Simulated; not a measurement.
**La on W(110): change of the work function**

How does one ordered layer of La (top site) change the work function of W(110), and what dipole does each adsorbate carry?

Calculated with an electronic-structure code; plane-wave DFT, PBE, built-in PAW, in the first sound run; inputs show where later runs differ.

**1. The structure**

The cell holds 4 atoms: 4 W. Its edges and angles: a = 2.737 Å, b = 2.737 Å, c = 24.703 Å, α = 90.0°, β = 90.0°, γ = 70.5°. Vacuum lies along c.

**2. The clean slab**

The bare slab comes first, as the zero from which every change is counted. The two lowest layers are held at bulk places and the upper ones relax. The dipole correction removes the false field that a one-sided slab makes across the periodic vacuum, so each face gets a flat vacuum level of its own.

File input.yaml:

```yaml
crystal:
  lattice:
    - [2.2344574285, -1.58, 0.0]
    - [2.2344574285, 1.58, 0.0]
    - [0.0, 0.0, 24.7033722856]
  atoms:
    - { symbol: W, position: [0.0, 0.0, 0.3643227287] }
    - { symbol: W, position: [0.5, 0.5, 0.4547742429] }
    - { symbol: W, position: [0.0, 0.0, 0.5452257571] }
    - { symbol: W, position: [0.5, 0.5, 0.6356772713] }
kpoints:
  mp_grid: { grid: [12, 12, 1] }
hamiltonian:
  xc: pbe
scf:
  occupations: { method: fermi_dirac, width: 0.1 }
  convergence: { dr2_threshold: 1.0e-08 }
efield:
  axis: 3
  dipole_correction: true
  ramp_position: 0.97
  ramp_width: 0.06
relax:
  f_tol: 0.02
  max_steps: 60
  constraints: [{ sites: [0, 1] }]
output:
  write_potential: true
  write_density: true
  volumetric_format: npy
```

Run with:

```sh
$ dft run input.yaml --threads 4 --pin off --max-ram 6144MiB --backend cpu --events-out ev --progress --plain --runs-dir out
```

Numbers of over 12 decimals in the logs are rounded to 6 here.

What it wrote:

```text
Engine: dft, aarch64-unknown-linux-gnu
Pseudopotentials: kind: paw
Pseudopotential: W, paw, valence charge 14, recommended cutoff 420 eV (normal), W.paw
Functional definition: PBE
  parameter kappa = 0.804
  parameter beta = 0.066725
  exchange = pbe_x(kappa = kappa, mu = beta*pi^2/3)
  correlation = pbe_c(beta = beta)
Crystal: 4 atoms, lattice volume = 174.428 Å³
Basis set: ecut = 420 eV, 3461 PW (Γ), exchange–correlation on 40×40×360 points (8 copies of the dense FFT grid, shifted against one another)
Bands: 34, of which v1, the nominal top of the filled ones, is band 28 counted from 1 (27 counted from 0)
Symmetry: 4 space group operations
k-points: 43 of 144
Non-local potential: W, projectors of the file, l = 0: 3, l = 1: 2, l = 2: 2, l = 3: 1
PAW form: soft (Blöchl's): semilocal exchange-correlation on the pseudo side does not see the compensation charge
PAW one-centre angular grid: W, 590 points (default); XC on 64 Gauss nodes
Initial density: superposition of atomic densities (neutral atoms: chi_scale 0, normalization atom), corrected by the library's trained network
Initial wavefunctions: pseudopotential atomic-orbital guess
Functional: x = pbe(κ = 0.804, μ = 0.219515), c = pbe(β = 0.066725)
SCF iter   1: F=—  HF=-41536.547941 eV  |F-HF|=—  |Δ(HF+E_count)|=         —  Δρ=9.69e-3  dr2=1.99e0  ethr=1.77e-3  p=0.000 e·Å  D=4.83e-14 V/Å  ΔV_dip=-0.00 eV  dr2_dipole=2.75e-7  V_vac-E_F(+/−)=5.06/5.06 eV  ⟨swp⟩=7.9  Hψ=15776  notcnv=0  defer=16
efield: sawtooth ramp at fractional position 0.9700 (set: `efield.ramp_position`, or a place that a band, a saddle search or an elastic batch's reference lends), width 0.0600; the density the first Hamiltonian is built on has a dipole p = 0.000 e·Å; the dipole correction subtracts the counter field D = 4.83e-14 V/Å, which shifts the + side's vacuum level by -0.00 eV against the − side's; the planar-averaged density in the ramp window peaks in size at 1.1e-5 e/Å³
automatic band count: the SCF goes on with 40 bands, as 34 were too few: the levels above may hold too much charge
preconditioner: auto → LDOS  [metal: Δε(μ)=0.044 eV  Ē_g=6.098 eV  σ=0.100 eV  W_gap=0.11  n_scr=16 (ndim 8)  ℏωp=13.8 eV  f_vac=0.562  D(μ)=3.18/eV (n_scr^D=14)  β→1.0]
SCF iter   2: F=—  HF=-41536.463454 eV  |F-HF|=—  |Δ(HF+E_count)|=   8.45e-2  Δρ=3.80e-3  dr2=1.53e-1  ethr=1.77e-3  p=-0.000 e·Å  D=-1.41e-5 V/Å  ΔV_dip=0.00 eV  dr2_dipole=9.40e-8  V_vac-E_F(+/−)=4.91/4.91 eV  ⟨swp⟩=2.0  Hψ=2409  notcnv=0  defer=46
SCF iter   3: F=—  HF=-41536.454051 eV  |F-HF|=—  |Δ(HF+E_count)|=   9.40e-3  Δρ=7.33e-4  dr2=4.77e-3  ethr=2.73e-4  p=-0.000 e·Å  D=-5.84e-6 V/Å  ΔV_dip=0.00 eV  dr2_dipole=2.39e-8  V_vac-E_F(+/−)=4.90/4.90 eV  ⟨swp⟩=1.9  Hψ=2195  notcnv=0  defer=48
SCF iter   4: F=—  HF=-41536.453645 eV  |F-HF|=—  |Δ(HF+E_count)|=   4.05e-4  Δρ=2.26e-4  dr2=2.83e-4  ethr=8.51e-6  p=-0.000 e·Å  D=-2.80e-6 V/Å  ΔV_dip=0.00 eV  dr2_dipole=3.72e-9  V_vac-E_F(+/−)=4.90/4.90 eV  ⟨swp⟩=2.2  Hψ=2210  notcnv=0  defer=48
SCF iter   5: F=—  HF=-41536.453613 eV  |F-HF|=—  |Δ(HF+E_count)|=   3.19e-5  Δρ=8.21e-5  dr2=9.88e-6  ethr=5.05e-7  p=-0.000 e·Å  D=-1.59e-6 V/Å  ΔV_dip=0.00 eV  dr2_dipole=4.22e-10  V_vac-E_F(+/−)=4.90/4.90 eV  ⟨swp⟩=2.8  Hψ=2489  notcnv=0  defer=48
SCF iter   6: F=—  HF=-41536.453677 eV  |F-HF|=—  |Δ(HF+E_count)|=   6.37e-5  Δρ=1.85e-5  dr2=1.78e-6  ethr=1.76e-8  p=-0.000 e·Å  D=-3.90e-7 V/Å  ΔV_dip=0.00 eV  dr2_dipole=1.89e-13  V_vac-E_F(+/−)=4.90/4.90 eV  ⟨swp⟩=3.0  Hψ=2817  notcnv=0  defer=46
SCF iter   7: F=—  HF=-41536.453677 eV  |F-HF|=—  |Δ(HF+E_count)|=   1.78e-7  Δρ=5.89e-6  dr2=9.96e-8  ethr=3.18e-9  p=-0.000 e·Å  D=-1.01e-7 V/Å  ΔV_dip=0.00 eV  dr2_dipole=4.45e-13  V_vac-E_F(+/−)=4.90/4.90 eV  ⟨swp⟩=2.1  Hψ=2209  notcnv=0  defer=46
SCF iter   8: F=—  HF=-41536.453677 eV  |F-HF|=—  |Δ(HF+E_count)|=   1.72e-7  Δρ=2.08e-6  dr2=1.13e-8  ethr=1.79e-11  p=-0.000 e·Å  D=-4.92e-8 V/Å  ΔV_dip=0.00 eV  dr2_dipole=1.60e-13  V_vac-E_F(+/−)=4.90/4.90 eV  ⟨swp⟩=12.3  Hψ=12544  notcnv=0
SCF iter   9: F=-41536.453677 eV  HF=-41536.453677 eV  |F-HF|=3.00e-9  |Δ(HF+E_count)|=   2.46e-9  Δρ=6.34e-7  dr2=1.01e-9  ethr=1.79e-11  p=-0.000 e·Å  D=-1.29e-8 V/Å  ΔV_dip=0.00 eV  dr2_dipole=2.00e-15  V_vac-E_F(+/−)=4.90/4.90 eV  ⟨swp⟩=10.8  Hψ=10717  notcnv=0
SCF 1 converged in 9 iterations: F = -41536.453677 eV  dr2 = 1.01e-9
  greatest PAW one-centre occupation: 1.000 electrons in one spin orbital (limit 2), on the W atom at site 0 (counted from 0), in its partial waves of l = 0
relax step   1: F+E_penalty+E_count = -41536.45367728 eV  Δ(F+E_penalty+E_count) = +0.000e0 eV  max|allowed force component| = 6.535e-1 eV/Å  Δτ_max = 0.0000 Å  (9 SCF iters, accepted)
Bands: 40, of which v1, the nominal top of the filled ones, is band 28 counted from 1 (27 counted from 0)
Initial density: handed on by an earlier stage of this run
Initial wavefunctions: those handed on with the density
iter 1 solved again at ethr=9.58e-4 eV; its pass at ethr=3.10e-3 eV (dr2=5.36e-1 eV) is discarded
SCF iter   1: F=—  HF=-41536.451066 eV  |F-HF|=—  |Δ(HF+E_count)|=         —  Δρ=7.55e-3  dr2=5.51e-1  ethr=9.58e-4  p=-0.000 e·Å  D=-4.95e-7 V/Å  ΔV_dip=0.00 eV  dr2_dipole=8.25e-2  V_vac-E_F(+/−)=4.92/4.92 eV  ⟨swp⟩=1.6  Hψ=6453  notcnv=0  defer=49
efield: sawtooth ramp at fractional position 0.9700 (set: `efield.ramp_position`, or a place that a band, a saddle search or an elastic batch's reference lends), width 0.0600; the density the first Hamiltonian is built on has a dipole p = -0.000 e·Å; the dipole correction subtracts the counter field D = -4.95e-7 V/Å, which shifts the + side's vacuum level by +0.00 eV against the − side's; the planar-averaged density in the ramp window peaks in size at 4.2e-6 e/Å³
preconditioner: auto → LDOS  [metal: Δε(μ)=0.008 eV  Ē_g=6.108 eV  σ=0.100 eV  W_gap=0.02  n_scr=16 (ndim 8)  ℏωp=13.8 eV  f_vac=0.561  D(μ)=3.03/eV (n_scr^D=12)  β→1.0]
SCF iter   2: F=—  HF=-41536.439070 eV  |F-HF|=—  |Δ(HF+E_count)|=   1.20e-2  Δρ=5.12e-3  dr2=1.98e-1  ethr=9.58e-4  p=0.007 e·Å  D=7.37e-3 V/Å  ΔV_dip=-0.18 eV  dr2_dipole=2.51e-3  V_vac-E_F(+/−)=4.72/4.90 eV  ⟨swp⟩=2.7  Hψ=2768  notcnv=0  defer=49
SCF iter   3: F=—  HF=-41536.411545 eV  |F-HF|=—  |Δ(HF+E_count)|=   2.75e-2  Δρ=1.14e-3  dr2=8.39e-3  ethr=3.53e-4  p=0.005 e·Å  D=5.11e-3 V/Å  ΔV_dip=-0.13 eV  dr2_dipole=6.86e-5  V_vac-E_F(+/−)=4.79/4.91 eV  ⟨swp⟩=2.4  Hψ=2949  notcnv=0  defer=49
[...]
SCF iter   4: F=—  HF=-41536.466251 eV  |F-HF|=—  |Δ(HF+E_count)|=   1.02e-3  Δρ=1.79e-4  dr2=1.18e-4  ethr=9.14e-6  p=0.004 e·Å  D=3.68e-3 V/Å  ΔV_dip=-0.09 eV  dr2_dipole=5.75e-7  V_vac-E_F(+/−)=4.81/4.90 eV  ⟨swp⟩=2.5  Hψ=2483  notcnv=0  defer=49
SCF iter   5: F=—  HF=-41536.466259 eV  |F-HF|=—  |Δ(HF+E_count)|=   8.38e-6  Δρ=5.43e-5  dr2=8.97e-6  ethr=2.11e-7  p=0.003 e·Å  D=3.19e-3 V/Å  ΔV_dip=-0.08 eV  dr2_dipole=8.65e-7  V_vac-E_F(+/−)=4.82/4.90 eV  ⟨swp⟩=2.2  Hψ=2723  notcnv=0  defer=49
SCF iter   6: F=—  HF=-41536.466316 eV  |F-HF|=—  |Δ(HF+E_count)|=   5.67e-5  Δρ=1.68e-5  dr2=2.41e-6  ethr=1.60e-8  p=0.003 e·Å  D=2.93e-3 V/Å  ΔV_dip=-0.07 eV  dr2_dipole=2.51e-8  V_vac-E_F(+/−)=4.83/4.90 eV  ⟨swp⟩=2.8  Hψ=3011  notcnv=0  defer=49
SCF iter   7: F=—  HF=-41536.466316 eV  |F-HF|=—  |Δ(HF+E_count)|=   9.86e-8  Δρ=6.68e-6  dr2=1.22e-7  ethr=4.30e-9  p=0.003 e·Å  D=2.81e-3 V/Å  ΔV_dip=-0.07 eV  dr2_dipole=1.62e-9  V_vac-E_F(+/−)=4.83/4.90 eV  ⟨swp⟩=2.0  Hψ=2145  notcnv=0  defer=49
SCF iter   8: F=—  HF=-41536.466316 eV  |F-HF|=—  |Δ(HF+E_count)|=   1.35e-7  Δρ=2.67e-6  dr2=2.97e-8  ethr=2.18e-10  p=0.003 e·Å  D=2.77e-3 V/Å  ΔV_dip=-0.07 eV  dr2_dipole=8.21e-10  V_vac-E_F(+/−)=4.83/4.90 eV  ⟨swp⟩=3.0  Hψ=3074  notcnv=0  defer=49
SCF iter   9: F=-41536.466316 eV  HF=-41536.466316 eV  |F-HF|=3.78e-9  |Δ(HF+E_count)|=   1.99e-8  Δρ=7.34e-7  dr2=1.32e-9  ethr=1.79e-11  p=0.003 e·Å  D=2.76e-3 V/Å  ΔV_dip=-0.07 eV  dr2_dipole=4.87e-13  V_vac-E_F(+/−)=4.83/4.90 eV  ⟨swp⟩=11.2  Hψ=11212  notcnv=0
SCF 3 converged in 9 iterations: F = -41536.466316 eV  dr2 = 1.32e-9
relax step   3: F+E_penalty+E_count = -41536.46631625 eV  Δ(F+E_penalty+E_count) = -1.264e-2 eV  max|allowed force component| = 9.000e-2 eV/Å  Δτ_max = 0.0345 Å  (9 SCF iters, accepted)
SCF iter   1: F=—  HF=-41536.467007 eV  |F-HF|=—  |Δ(HF+E_count)|=         —  Δρ=7.95e-4  dr2=4.51e-3  ethr=1.73e-4  p=0.003 e·Å  D=2.76e-3 V/Å  ΔV_dip=-0.07 eV  dr2_dipole=5.29e-4  V_vac-E_F(+/−)=4.83/4.90 eV  ⟨swp⟩=2.1  Hψ=2956  notcnv=0  defer=49
efield: sawtooth ramp at fractional position 0.9700 (set: `efield.ramp_position`, or a place that a band, a saddle search or an elastic batch's reference lends), width 0.0600; the density the first Hamiltonian is built on has a dipole p = 0.003 e·Å; the dipole correction subtracts the counter field D = 2.76e-3 V/Å, which shifts the + side's vacuum level by -0.07 eV against the − side's; the planar-averaged density in the ramp window peaks in size at 2.5e-6 e/Å³
preconditioner: auto → LDOS  [metal: Δε(μ)=0.042 eV  Ē_g=6.069 eV  σ=0.100 eV  W_gap=0.10  n_scr=16 (ndim 8)  ℏωp=13.8 eV  f_vac=0.561  D(μ)=3.08/eV (n_scr^D=14)  β→1.0]
SCF iter   2: F=—  HF=-41536.466780 eV  |F-HF|=—  |Δ(HF+E_count)|=   2.28e-4  Δρ=3.58e-4  dr2=1.22e-3  ethr=8.05e-6  p=0.002 e·Å  D=2.05e-3 V/Å  ΔV_dip=-0.05 eV  dr2_dipole=4.65e-5  V_vac-E_F(+/−)=4.85/4.90 eV  ⟨swp⟩=2.0  Hψ=2582  notcnv=0  defer=49
SCF iter   3: F=—  HF=-41536.466694 eV  |F-HF|=—  |Δ(HF+E_count)|=   8.63e-5  Δρ=1.37e-4  dr2=1.44e-4  ethr=2.17e-6  p=0.002 e·Å  D=2.31e-3 V/Å  ΔV_dip=-0.06 eV  dr2_dipole=1.26e-5  V_vac-E_F(+/−)=4.84/4.90 eV  ⟨swp⟩=2.0  Hψ=2277  notcnv=0  defer=49
SCF iter   4: F=—  HF=-41536.466671 eV  |F-HF|=—  |Δ(HF+E_count)|=   2.26e-5  Δρ=3.26e-5  dr2=6.82e-6  ethr=2.57e-7  p=0.002 e·Å  D=2.20e-3 V/Å  ΔV_dip=-0.05 eV  dr2_dipole=8.21e-7  V_vac-E_F(+/−)=4.84/4.90 eV  ⟨swp⟩=3.4  Hψ=3097  notcnv=0  defer=49
SCF iter   5: F=—  HF=-41536.466723 eV  |F-HF|=—  |Δ(HF+E_count)|=   5.19e-5  Δρ=1.10e-5  dr2=2.53e-7  ethr=1.22e-8  p=0.002 e·Å  D=2.19e-3 V/Å  ΔV_dip=-0.05 eV  dr2_dipole=5.45e-9  V_vac-E_F(+/−)=4.84/4.90 eV  ⟨swp⟩=2.5  Hψ=2375  notcnv=0  defer=49
SCF iter   6: F=—  HF=-41536.466723 eV  |F-HF|=—  |Δ(HF+E_count)|=   2.64e-7  Δρ=4.53e-6  dr2=3.51e-8  ethr=4.52e-10  p=0.002 e·Å  D=2.20e-3 V/Å  ΔV_dip=-0.05 eV  dr2_dipole=1.76e-10  V_vac-E_F(+/−)=4.84/4.90 eV  ⟨swp⟩=2.8  Hψ=3016  notcnv=0  defer=49
SCF iter   7: F=-41536.466723 eV  HF=-41536.466723 eV  |F-HF|=5.62e-9  |Δ(HF+E_count)|=   7.87e-8  Δρ=1.73e-6  dr2=9.37e-9  ethr=1.79e-11  p=0.002 e·Å  D=2.20e-3 V/Å  ΔV_dip=-0.05 eV  dr2_dipole=1.47e-12  V_vac-E_F(+/−)=4.84/4.90 eV  ⟨swp⟩=11.5  Hψ=11417  notcnv=0
SCF 4 converged in 7 iterations: F = -41536.466723 eV  dr2 = 9.37e-9
relax step   4: F+E_penalty+E_count = -41536.46672319 eV  Δ(F+E_penalty+E_count) = -4.069e-4 eV  max|allowed force component| = 1.129e-2 eV/Å  Δτ_max = 0.0139 Å  (7 SCF iters, accepted)
NSCF: frozen V_eff on 43 k-points
the band table was solved once a step of the walk had ended and its energy, with any forces and stress, was formed, with the checks that follow a solve (9077 applications of the Hamiltonian). They found nothing against the state; the energy, forces and stress were not computed again (output.eigenvalues in the input reference)
WARN: The output density's exchange-correlation potential varies sharply where the density is thin. Do not read a vacuum level from v_tot or v_xc, or from such a field of the output density. On a cell that repeats whose density bears no net charge and no dipole along the vacuum's axis use v_es (v_loc + v_h of the components); under efield.dipole_correction with no amplitude use v_es + v_field, which holds any externa [...]
SCF converged after 7 iterations
Free energy (F): -41536.466723 eV
Harris-Foulkes:  -41536.466723 eV  (|F-HF|=5.62e-9)
Internal energy: -41536.366955 eV  (E = F + TS)
E sigma→0 (E₀):  -41536.416839 eV
Entropy (-TS):   -0.099768 eV (-24.942 meV/atom)
Fermi energy:    5.203880 eV
Dipole field:    D = 0.002197 V/Å  (p = 0.002118 e·Å, saw-weighted, corrected)
Work function:   Φ+ = 4.8447 eV   Φ− = 4.8989 eV
Levels:          The Fermi level and band energies are counted from a zero that moves with the ramp; work functions are not
--- Per-component energies (eV) ---
  E_band       = -1291.057252
  E_kinetic    = 1792.505389
  E_local      = -71121.557986  (includes V_loc(G=0)·N_el)
  E_nonlocal   = 4.576205
  E_hartree    = 34741.224857
  E_xc         = -1063.352008
  E_vxc        = -949.335307  (∫ρ·V_xc dr)
  E_paw        = -34249.938996  (= ΣΔE_a)
  E_vpaw       = -499.704010  (= ΣTr[D̂ρ^β])
  E_aug_tail   = -0.000235  (compensation charges beyond the density's cutoff)
  E_efield     = 0.000002  (sawtooth field / dipole correction)
  E_vefield    = -0.001025  (∫n·V_field dr)
  E_ewald      = 28360.175817
  E_smearing   = -0.099768  (= −TS)
  E_closure    = 0.000000  (closes the sum)
  Σ components = -41536.466723   (vs F -41536.466723, Δ=0.00e0)
--- Forces (eV/Å), atoms counted from 1 ---
  atom   1  W      0.00000000     0.00000000     0.36117719
  atom   2  W      0.00000000    -0.00000000    -0.34159745
  atom   3  W      0.00000000    -0.00000000    -0.00830039
  atom   4  W      0.00000000    -0.00000000    -0.01129452
  max |Σ_I F_I| component: 1.52e-5 eV/Å
--- Band table (eV; the first three rows and the last of 43) ---
  k-point 0: bands = [... 24 lower, 3.7540, 3.7892, 3.9762, 4.5401, 4.8127, 5.7605, 6.0199, 6.9297, ... 8 higher]
  k-point 1: bands = [... 24 lower, 3.5720, 3.7614, 4.1231, 4.4811, 4.8136, 5.3411, 6.2452, 6.7515, ... 8 higher]
  k-point 2: bands = [... 24 lower, 3.3977, 3.5331, 3.9616, 4.3822, 4.9156, 5.2947, 6.6226, 6.6532, ... 8 higher]
  k-point 42: bands = [... 24 lower, 3.7933, 5.7375, 5.8442, 6.2645, 6.3571, 6.8712, 7.2505, 8.8378, ... 8 higher]
--- Relaxed structure (4 steps of the walk, 3 accepted, 0 SCFs on fresh bases) ---
  F+E_penalty+E_count = -41536.46672319 eV   max|allowed force component| = 1.129e-2 eV/Å
  atoms:
    - { symbol: W, position: [0.0, 0.0, 0.3643227287] }
    - { symbol: W, position: [0.5, 0.5, 0.4547742429] }
    - { symbol: W, position: [-6.653932873616286e-19, 6.653932873616286e-19, 0.546759] }
    - { symbol: W, position: [0.5, 0.5, 0.635499] }
```

It took 24 s on 4 threads of Arm Neoverse V2, shared host; peak memory 0.71 GiB.

Relaxation path:

```csv
step,energy less that of the first step (eV),largest force component (eV/Å)
1,0.0000,0.6535
2,0.0440,1.3654
3,-0.0126,0.0900
4,-0.0130,0.0113
```

Relaxation step 2 was tried and not accepted.

The run keeps the 4 symmetry operations that it works with, so distortions that break them were not tested.

The atoms that moved most (Å):

```csv
atom,dx,dy,dz,length
W3,0.000,0.000,0.038,0.038
```

This step gave:

```yaml
energy_at_zero_smearing: -41536.4168 eV
work_function_upper_face: 4.845 eV
work_function_lower_face: 4.899 eV
dipole_along_the_normal: 0.002118 e·Å
step_between_the_vacuum_levels: -0.05427 eV
```

Running mean over 2.234 Å of the planar mean; the ramp of the sawtooth is left out. Electron's electrostatic potential energy less the Fermi level against z:

```csv
z (Å),electron's electrostatic potential energy less the Fermi level (eV)
3.5,4.90
4.0,4.90
4.5,4.90
5.0,4.89
5.5,4.86
6.0,4.75
6.5,4.41
7.0,3.30
7.5,-0.135
8.0,-5.75
8.5,-10.5
9.0,-12.2
9.5,-12.5
10.0,-12.6
10.5,-12.7
11.0,-12.7
11.5,-12.7
12.0,-12.5
12.5,-12.4
13.0,-12.6
13.5,-12.8
14.0,-13.0
14.5,-13.1
15.0,-12.9
15.5,-12.5
16.0,-11.5
16.5,-7.95
17.0,-2.27
17.5,2.24
18.0,4.06
18.5,4.61
19.0,4.78
19.5,4.82
20.0,4.84
20.5,4.84
21.0,4.84
21.5,4.84
```

The relaxation took 4 steps and lowered the energy by 0.013 eV; the largest force on the free atoms ends at 0.011 eV/Å.

The work function of the upper face is 4.84 eV.

[end of part 1 of 5]

[Logs are printed without paths, hosts, clocks, repeated set-up lines and the standing remarks that a program may print on its own settings, such as how far it seeks lower states.]

[Hosts, paths, dates, database ids (printed as entryN), source tags and the programs' standing remarks are cut or masked in the printed files.]

[Maps of the electrostatic potential energy from the program leave out the sawtooth potential of an applied field or a dipole correction, so their vacuum need not be flat; planar profiles and work functions include it.]
